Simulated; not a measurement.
# TaSe2 (1T sheet): Hubbard U and Hund's J by constrained RPA

Aim: U, U′ and J for the Ta t2g shell of TaSe2 (1T sheet).

Main program and level: unnamed code; non-magnetic PBE, then constrained RPA, plane waves, PAW.

## (1) Starting point

The cell holds 3 atoms: 1 Ta and 2 Se. Its edges and angles: a = 3.530 Å, b = 3.530 Å, c = 29.947 Å, α = 90.0°, β = 90.0°, γ = 120.0°. Vacuum lies along c.

The structure was relaxed with PBE. The structure was generated from a model, not taken from a measurement. At the settings of the band run the largest force is still 0.14 eV/Å. The runs that relaxed it are not among those shown. The program's search for lower electronic states was switched off, so nothing shows that the state found is the lowest. Spin-orbit coupling is left out unless a step names it. The default PAW set here is soft_2. Its files were made with PBE. The Coulomb interaction is cut off across the vacuum.

## (2) PBE bands and orbital weights

This step: DFT, PBE, plane waves, PAW.

The input, input.yaml:

```yaml
crystal:
  lattice:
    - [0.0, 2.49597333, 2.49597333]
    - [2.49597333, -2.49597333, 0.0]
    - [17.28985399, 17.28985399, -17.28985399]
  atoms:
    - { symbol: Ta, position: [0.0, 0.0, 0.3184544851] }
    - { symbol: Se, position: [0.3333333333, 0.6666666667, 0.3729018193] }
    - { symbol: Se, position: [0.6666666667, 0.3333333333, 0.2640071508] }
  periodic: [true, true, false]
kpoints:
  mp_grid: { grid: [9, 9, 1] }
  band_path:
    path:
      - [0.0, 0.0, 0.0]
      - [0.5, 0.0, 0.0]
      - [0.33333333, 0.33333333, 0.0]
      - [0.0, 0.0, 0.0]
    npoints: 10
hamiltonian:
  xc: pbe
scf:
  occupations: { method: gaussian, width: 0.08 }
  n_extra_bands: 19
  max_iter: 150
  lower_state_search: "off"
output:
  eigenvalues: true
  forces: true
  stress: true
  fatbands: true
  write_density: true
  write_potential: true
  elf: true
  volumetric_format: npy
```

Started as:

```sh
dft run input.yaml --threads 8 --pin off --max-ram 14745MiB --backend cpu --events-out ev --progress --plain --runs-dir out
```

Numbers of over 12 decimals in the logs are rounded to 6 here.

The program printed:

```text
scf.n_extra_bands = 19 over 23 filled bands (N_el = 45.0): the run solves 42 bands
Engine: dft, aarch64-unknown-linux-gnu
Pseudopotentials: kind: paw
Pseudopotential: Ta, paw, valence charge 13, recommended cutoff 420 eV (normal), Ta.paw
Pseudopotential: Se, paw, valence charge 16, recommended cutoff 420 eV (normal), Se.paw
Functional definition: PBE
  parameter kappa = 0.804
  parameter beta = 0.066725
  exchange = pbe_x(kappa = kappa, mu = beta*pi^2/3)
  correlation = pbe_c(beta = beta)
Crystal: 3 atoms, lattice volume = 323.141 Å³
Basis set: ecut = 420 eV, 6299 PW (Γ), exchange–correlation on 48×48×432 points (8 copies of the dense FFT grid, shifted against one another)
Bands: 42, of which v1, the nominal top of the filled ones, is band 23 counted from 1 (22 counted from 0)
Symmetry: 12 space group operations
Space group: P-3m1 (ITA 164), of the structure as read, at distance tolerance 6.9e-5 Å
k-points: 12 of 81
Non-local potential: Ta, projectors of the file, l = 0: 3, l = 1: 2, l = 2: 2, l = 3: 1
Non-local potential: Se, projectors of the file, l = 0: 2, l = 1: 2, l = 2: 3, l = 3: 1
PAW form: soft (Blöchl's): semilocal exchange-correlation on the pseudo side does not see the compensation charge
PAW one-centre angular grid: Ta, 590 points (default); XC on 64 Gauss nodes
PAW one-centre angular grid: Se, 590 points (default); XC on 64 Gauss nodes
Initial density: superposition of atomic densities (neutral atoms: chi_scale 0, normalization atom), corrected by the library's trained network
Initial wavefunctions: pseudopotential atomic-orbital guess
Functional: x = pbe(κ = 0.804, μ = 0.219515), c = pbe(β = 0.066725)
SCF iter   1: F=—  HF=-20872.775312 eV  |F-HF|=—  |Δ(HF+E_count)|=         —  Δρ=8.98e-4  dr2=3.42e-3  ethr=1.77e-3  ⟨swp⟩=10.6  Hψ=3240  notcnv=0  defer=93
preconditioner: auto → LDOS  [insulator: Δε(μ)=0.157 eV  Ē_g=12.779 eV  σ=0.080 eV  W_gap=0.64  n_scr=18 (ndim 8)  ℏωp=8.5 eV  f_vac=0.768  D(μ)=2.43/eV (n_scr^D=10)  ε∞_Penn≈1.4  β→1.0]
SCF iter   2: F=—  HF=-20872.771549 eV  |F-HF|=—  |Δ(HF+E_count)|=   3.76e-3  Δρ=3.28e-4  dr2=5.75e-4  ethr=7.61e-6  ⟨swp⟩=3.9  Hψ=1110  notcnv=0  defer=167
SCF iter   3: F=—  HF=-20872.771566 eV  |F-HF|=—  |Δ(HF+E_count)|=   1.62e-5  Δρ=1.10e-4  dr2=9.97e-5  ethr=1.28e-6  ⟨swp⟩=3.7  Hψ=702  notcnv=0  defer=167
SCF iter   4: F=—  HF=-20872.771647 eV  |F-HF|=—  |Δ(HF+E_count)|=   8.10e-5  Δρ=5.47e-5  dr2=1.72e-5  ethr=2.21e-7  ⟨swp⟩=2.9  Hψ=718  notcnv=0  defer=167
SCF iter   5: F=—  HF=-20872.771646 eV  |F-HF|=—  |Δ(HF+E_count)|=   5.04e-7  Δρ=1.63e-5  dr2=2.54e-6  ethr=3.82e-8  ⟨swp⟩=3.1  Hψ=645  notcnv=0  defer=167
SCF iter   6: F=—  HF=-20872.771646 eV  |F-HF|=—  |Δ(HF+E_count)|=   9.49e-8  Δρ=4.20e-6  dr2=1.18e-7  ethr=5.65e-9  ⟨swp⟩=3.1  Hψ=532  notcnv=0  defer=167
SCF iter   7: F=-20872.771646 eV  HF=-20872.771646 eV  |F-HF|=7.32e-9  |Δ(HF+E_count)|=   5.97e-8  Δρ=1.11e-6  dr2=9.94e-9  ethr=2.22e-10  ⟨swp⟩=30.9  Hψ=6068  notcnv=0
SCF 1 converged in 7 iterations: F = -20872.771646 eV  dr2 = 9.94e-9
  greatest PAW one-centre occupation: 1.000 electrons in one spin orbital (limit 2), on the Se atom at site 2 (counted from 0), in its partial waves of l = 2
NSCF: frozen V_eff on 31 k-points
SCF converged after 7 iterations
Free energy (F): -20872.771646 eV
Harris-Foulkes:  -20872.771646 eV  (|F-HF|=7.32e-9)
Internal energy: -20872.763786 eV  (E = F + TS)
E sigma→0 (E₀):  -20872.767716 eV
Entropy (-TS):   -0.007860 eV (-2.620 meV/atom)
Fermi energy:    -4.733091 eV
--- Per-component energies (eV) ---
  E_band       = -1613.363829
  E_kinetic    = 601.830086
  E_local      = -104042.552404  (includes V_loc(G=0)·N_el)
  E_nonlocal   = -1177.645252
  E_hartree    = 51539.926489
  E_xc         = -426.810077
  E_vxc        = -400.266419  (∫ρ·V_xc dr)
  E_paw        = -12218.826885  (= ΣΔE_a)
  E_vpaw       = 325.400900  (= ΣTr[D̂ρ^β])
  E_aug_tail   = -0.001032  (compensation charges beyond the density's cutoff)
  E_ewald      = 44851.315289
  E_smearing   = -0.007860  (= −TS)
  E_closure    = -0.000000  (closes the sum)
  Σ components = -20872.771646   (vs F -20872.771646, Δ=0.00e0)
--- Forces (eV/Å), atoms counted from 1 ---
  atom   1  Ta     0.00000000     0.00000000    -0.00000000
  atom   2  Se     0.08078215     0.08078215    -0.08078215
  atom   3  Se    -0.08078215    -0.08078215     0.08078215
  max |Σ_I F_I| component: 1.39e-17 eV/Å
--- 2D stress c σ (N/m, compression-positive) ---
       -0.281395       0.140697      -0.140697
        0.140697      -0.281395      -0.140697
       -0.140697      -0.140697      -0.281395
  P = ½ c Tr σ = -0.4221 N/m
--- Band table (eV; the first three rows and the last of 12) ---
  k-point 0: bands = [... 19 lower, -7.0297, -4.9255, -4.9255, -4.5953, -4.5953, -4.4584, -0.9375 (-0.9378°), -0.7845 (-0.7845°), ... 15 higher]
  k-point 1: bands = [... 19 lower, -6.6476, -6.2970, -5.6400, -4.6499, -3.8782, -3.8537, -1.4855 (-1.4855°), -0.8659 (-0.8659°), ... 15 higher]
  k-point 2: bands = [... 19 lower, -7.7660, -6.5056, -6.2168, -5.0594, -3.3520, -3.2894, -1.7501, -0.8587 (-0.8587°), ... 15 higher]
  k-point 11: bands = [... 19 lower, -7.9940, -7.9940, -7.9543, -3.5317, -3.2321, -3.2321, -0.8118, -0.8118, ... 15 higher]
  ° read free of the cell's end (the report's vacuum.weakly_bound_levels)
```

Wall time 5.5 s (8 threads of Arm Neoverse V2, shared host); peak memory 0.93 GiB.

In the SCF lines HF is the Harris–Foulkes energy and dr2 the Hartree energy of the density residual, in eV; the loop may stop once dr2 is under the threshold and the program's other checks hold. Hψ counts applications of the Hamiltonian.

Electronic bands along the path, in eV, zero at the Fermi level:

```csv
point,band 19,band 20,band 21,band 22,band 23,band 24,band 25,band 26
Γ,-3.19,-2.30,-0.19,-0.19,0.14,0.14,0.27,3.80
halfway,-3.68,-3.04,-1.85,-1.56,-0.45,1.50,1.54,3.11
M,-3.88,-3.31,-2.56,-1.56,-0.97,2.02,2.50,4.10
halfway,-3.75,-3.47,-3.17,-2.65,0.19,1.91,2.11,3.49
K,-4.76,-3.26,-3.26,-3.22,1.20,1.50,1.50,3.92
halfway,-4.00,-2.93,-2.75,-1.77,0.29,0.86,2.04,3.07
Γ,-3.19,-2.30,-0.19,-0.19,0.14,0.14,0.27,3.80
```

Of the projections kept (Ta 5d, Se 4p), the largest for each band there; the rest of the weight can lie on other orbitals:

```csv
point,band 19,band 20,band 21,band 22,band 23,band 24,band 25,band 26
Γ,Ta 5d 0.57,Se 4p 0.99,Se 4p 0.99,Se 4p 0.99,Ta 5d 0.97,Ta 5d 0.97,Ta 5d 0.68,Se 4p 0.08
M,Se 4p 0.55,Se 4p 0.53,Se 4p 0.95,Se 4p 0.97,Ta 5d 0.75,Ta 5d 1.00,Ta 5d 0.82,Se 4p 0.23
K,Se 4p 0.67,Se 4p 0.67,Se 4p 0.67,Se 4p 0.97,Ta 5d 0.85,Ta 5d 0.68,Ta 5d 0.68,Ta 5d 0.50
Γ,Ta 5d 0.57,Se 4p 0.99,Se 4p 0.99,Se 4p 0.99,Ta 5d 0.97,Ta 5d 0.97,Ta 5d 0.68,Se 4p 0.08
```

ELF in the ca plane at fractional y = 0.000, with atoms of Ta within 0.2 Å of it. It is the smooth field of the valence electrons, not physical close to the nuclei.

Values, 5 rows by 16 columns, each cell a mean:
```
0.00 0.00 0.00 0.00 0.00 0.01 0.09 0.25 0.49 0.52 0.25 0.11 0.01 0.00 0.00 0.00
0.00 0.00 0.00 0.00 0.00 0.10 0.47 0.63 0.32 0.29 0.62 0.50 0.12 0.01 0.00 0.00
0.00 0.00 0.00 0.00 0.01 0.18 0.65 0.71 0.46 0.42 0.70 0.67 0.23 0.01 0.00 0.00
0.00 0.00 0.00 0.00 0.00 0.06 0.35 0.54 0.33 0.32 0.53 0.38 0.07 0.00 0.00 0.00
0.00 0.00 0.00 0.00 0.00 0.00 0.06 0.18 0.49 0.50 0.18 0.07 0.01 0.00 0.00 0.00
```
Columns run along c (16.0 Å, from fractional 0.02 to 0.56 of the cell), rows up along a (3.5 Å). Atoms in or near the plane, at fractional coordinates: Ta at (0.32, 0.00).

Electrostatic potential energy in the ca plane at fractional y = 0.000, with atoms of Ta within 0.2 Å of it. With pseudopotentials it is smooth inside the atoms' cores, unlike the true potential.

Ten even steps from '0' (-38 eV) to '9' (0 eV), each cell a mean:
```
99999999999999999999973000048999999999999999
99999999999999999999985200268999999999999999
99999999999999999998887655788889999999999999
99999999999999999987778888887788999999999999
99999999999999999987678888887678999999999999
99999999999999999998888877888889999999999999
99999999999999999999887422578899999999999999
99999999999999999999974000058999999999999999
99999999999999999999972000037999999999999999
```
Columns run along c (16.0 Å, from fractional 0.02 to 0.56 of the cell; values clipped at the 3rd and 97th percentile), rows up along a (3.5 Å). Atoms in or near the plane, at fractional coordinates: Ta at (0.32, 0.00).

## (3) Constrained RPA: Ta t2g, bands v1 to c2, 6×6×1 mesh, medium accuracy

Constrained RPA screens the interaction with every transition except those inside the target bands, which a later many-body model would treat itself.

This step: constrained RPA on PBE, plane waves, PAW.

input.yaml, the sections that differ from step 2:

```yaml
kpoints:
  mp_grid: { grid: [9, 9, 1] }
output:
  crpa:
    kmesh: [6, 6, 1]
    target_bands: [v1, c2]
    projections: [{ species: Ta, l: d, shell: 5, orbitals: [dxz, dyz, dxy] }]
  local_orbitals:
    kmesh: [12, 12, 1]
    orbitals: [{ species: Ta, l: d, shell: 5, orbitals: [dxz, dyz, dxy] }]
    window: { bands: [v1, c2] }
    seedname: lo
# crystal, hamiltonian, scf: as in step 2
```

The program printed:

```text
[...]
Crystal: 3 atoms, lattice volume = 323.141 Å³
Basis set: ecut = 420 eV, 6299 PW (Γ)
Bands: 42, of which v1, the nominal top of the filled ones, is band 23 counted from 1 (22 counted from 0)
Symmetry: 12 space group operations
[...]
k-points: 12 of 81
[...]
SCF iter   1: F=—  HF=-20872.775379 eV  |F-HF|=—  |Δ(HF+E_count)|=         —  Δρ=8.98e-4  dr2=3.43e-3  ethr=1.77e-3  ⟨swp⟩=10.6  Hψ=3240  notcnv=0  defer=93
[...]
SCF iter   7: F=-20872.771658 eV  HF=-20872.771658 eV  |F-HF|=6.86e-9  |Δ(HF+E_count)|=   3.58e-8  Δρ=1.14e-6  dr2=1.09e-8  ethr=2.22e-10  ⟨swp⟩=20.1  Hψ=3970  notcnv=0
SCF 1 converged in 7 iterations: F = -20872.771658 eV  dr2 = 1.09e-8
[...]
NSCF: frozen V_eff on 22 k-points
[...]
cRPA screening: q 1/36
cRPA screening: q 2/36
cRPA screening: q 8/36 (q-point 3)
cRPA screening: q 14/36 (q-point 4)
cRPA screening: q 17/36 (q-point 8)
cRPA screening: q 23/36 (q-point 9)
cRPA screening: q 35/36 (q-point 15)
SCF converged after 7 iterations
Free energy (F): -20872.771658 eV
[...]
Internal energy: -20872.763798 eV  (E = F + TS)
E sigma→0 (E₀):  -20872.767728 eV
Entropy (-TS):   -0.007860 eV (-2.620 meV/atom)
Fermi energy:    -4.732985 eV
[...]
--- Band table (eV; the first three rows and the last of 12) ---
  k-point 0: bands = [... 19 lower, -7.0296, -4.9254, -4.9254, -4.5952, -4.5952, -4.4582, -0.9357, -0.7844, ... 15 higher]
  k-point 1: bands = [... 19 lower, -6.6475, -6.2969, -5.6399, -4.6497, -3.8781, -3.8535, -1.4852, -0.8658, ... 15 higher]
  k-point 2: bands = [... 19 lower, -7.7659, -6.5055, -6.2167, -5.0593, -3.3519, -3.2893, -1.7498, -0.8586, ... 15 higher]
  k-point 11: bands = [... 19 lower, -7.9939, -7.9939, -7.9542, -3.5316, -3.2320, -3.2320, -0.8117, -0.8117, ... 15 higher]
  the weakly bound empty levels are not read free of the cell's end (no_gap_told)
--- cRPA (band scheme, projected local orbitals): target bands 23..25 (1-based), 3 Wannier function(s), 6×6×1 mesh, 50 bands' worth read of 55 solved, ecut_chi 136.0 eV, v(q+G=0) probe_charge, pair densities all_electron ---
  bands read: the sum over 50 bands ends inside a degenerate multiplet in 2 slots, whose members it reads at an even weight; the widest, k=14: bands 50 to 51 (counted from 1) at 1/2 each
  χ-basis size per q: N_G = 1150..1178
  window electrons = 1.0000, filled by tetrahedron_uncorrected; constrained ε̄⁻¹(q = 0, 0) head = 0.288374; min gauge Gram eig = 0.5019
  Kanamori averages over each shell's own Wannier functions (sites counted from 0, functions from 1):
    Site 0, 5D, 3 of 5 d orbitals (Wannier functions 1, 2, 3; wannier90's mr 2, 3, 5):
      screened: U = 1.5707 eV, U' = 1.1178 eV, J = 0.2064 eV
      screened, to within: U = 1.9e-3 eV, U' = 1.9e-3 eV, J = 3.5e-4 eV
      bare: V = 8.7736 eV, V' = 8.0761 eV, J = 0.3000 eV
  Hermiticity witness max|P − P†| over intra, direct and exchange elements: 8.88e-15 eV (screened), 2.51e-17 eV (bare)
  Reality witness max|Im| over intra, direct and exchange elements: 7.32e-17 eV (screened), 3.01e-17 eV (bare)
```

It took 89 s on 8 threads; peak memory 2.8 GiB.

This step gave:

```yaml
u: 1.571 eV
u_prime_inter_orbital: 1.118 eV
j: 0.2064 eV
bare_v: 8.774 eV
bare_j: 0.3000 eV
stated_bound_on_u: 0.001863 eV
u_over_bare_v: 0.1790
electrons_in_the_window: 1.0000
head_of_the_constrained_inverse_dielectric_matrix: 0.2884
least_eigenvalue_of_the_projection_s_overlap: 0.5019
target_functions: 3
bands_in_the_sums: 50
r_m_s_miss_of_the_model_bands: 0.01834 eV
width_of_the_target_bands: 3.465 eV
weight_of_the_projected_orbitals_in_the_window: 0.7437
```

On the Ta t2g shell, screening brings the on-site interaction from 8.8 eV down to U = 1.57 eV.

Kanamori averages over each shell's functions. Crpa shells, by row:

```csv
site,element,shell,orbitals,U (eV),U' (eV),J (eV),bare V (eV),bare V' (eV),bare J (eV),bound on U (eV)
1,Ta,5D,3,1.571,1.118,0.2064,8.774,8.076,0.3,0.001863
```

Density-density elements U_iijj, eV. U matrix, by row:

```csv
orbital,Ta1 dxz,Ta1 dyz,Ta1 dxy
Ta1 dxz,1.571,1.118,1.118
Ta1 dyz,1.118,1.571,1.118
Ta1 dxy,1.118,1.118,1.571
```

Exchange elements U_ijji, eV. J matrix, by row:

```csv
orbital,Ta1 dxz,Ta1 dyz,Ta1 dxy
Ta1 dxz,-,0.206,0.206
Ta1 dyz,0.206,-,0.206
Ta1 dxy,0.206,0.206,-
```

Projected local orbitals of the target window. Electronic bands along the path, in eV, zero at the Fermi level; # counts the bands kept:

```csv
point,#1,#2,#3
Γ,0.14,0.14,0.27
halfway,-0.45,1.50,1.54
M,-0.97,2.02,2.50
halfway,0.19,1.91,2.11
K,1.20,1.50,1.50
halfway,0.29,0.86,2.04
Γ,0.14,0.14,0.27
```

The same for Kohn-Sham, solved directly:

```csv
point,#1,#2,#3
Γ,0.14,0.14,0.27
M,-0.97,2.02,2.50
K,1.20,1.50,1.50
Γ,0.14,0.14,0.27
```

The first set of electronic bands as a text plot (rows in eV):

```
    2.4 |                 ********
    2.3 |               **        *            *****
    2.1 |                          *         **
    2.0 |             **  ********* *               **
    1.8 |             ****         ***     **
    1.7 |           **                **              ***
    1.6 |         **                    ***
    1.4 |       **
    1.3 |       **                       ****            **
    1.1 |     **                        *  ****
    1.0 |                                      ***       ****
    0.8 |   **                        **     **   *******
    0.7 |                            *         ***         **
    0.5 |                                                    ***
    0.4 | **                        *             **
    0.3 |*                                          *****  ******
    0.1 |*****                     *                     **     *
    0.0 |     **                  *
   -0.2 |       **
   -0.3 |                       **
   -0.5 |         **
   -0.6 |           **         *
   -0.8 |             **
   -0.9 |               *******
         Γ                   M           K                      Γ
```

Onsite levels, by row:

```csv
orbital,level less Fermi level (eV)
Ta1 dxz,1.111
Ta1 dyz,1.111
Ta1 dxy,1.111
```

Largest distinct elements between sites. Hoppings, by row:

```csv
from,to,cell,distance (Å),t (eV)
Ta1 dxy,Ta1 dxy,0 1 0,3.53,-0.5965
Ta1 dyz,Ta1 dyz,0 -1 0,3.53,0.1457
Ta1 dyz,Ta1 dyz,2 0 0,7.06,-0.0579
Ta1 dyz,Ta1 dxy,-1 1 0,6.114,0.055
Ta1 dyz,Ta1 dyz,3 0 0,10.59,-0.0527
Ta1 dyz,Ta1 dxz,0 1 0,3.53,0.0522
Ta1 dxz,Ta1 dxy,1 -2 0,9.339,-0.033
Ta1 dxy,Ta1 dyz,0 1 0,3.53,0.0288
Ta1 dxy,Ta1 dxy,0 -4 0,14.12,-0.0265
Ta1 dxz,Ta1 dxz,-5 -5 0,17.65,-0.0175
Ta1 dxz,Ta1 dxy,2 0 0,7.06,0.0166
Ta1 dxz,Ta1 dxz,-1 1 0,6.114,0.0147
```

(Continued in part 2 of 2.)

[Paths, hosts, dates, memory and timing lines, banners, echoed tables and standing remarks are left out of the program output.]

[Logs are printed without paths, hosts, clocks, repeated set-up lines and the standing remarks that a program may print on its own settings, such as how far it seeks lower states.]

[Runs of the session that timed out or met a known fault of the program may be left out.]

[Hosts, paths, dates, database ids (printed as entryN), source tags and the programs' standing remarks are cut or masked in the printed files.]
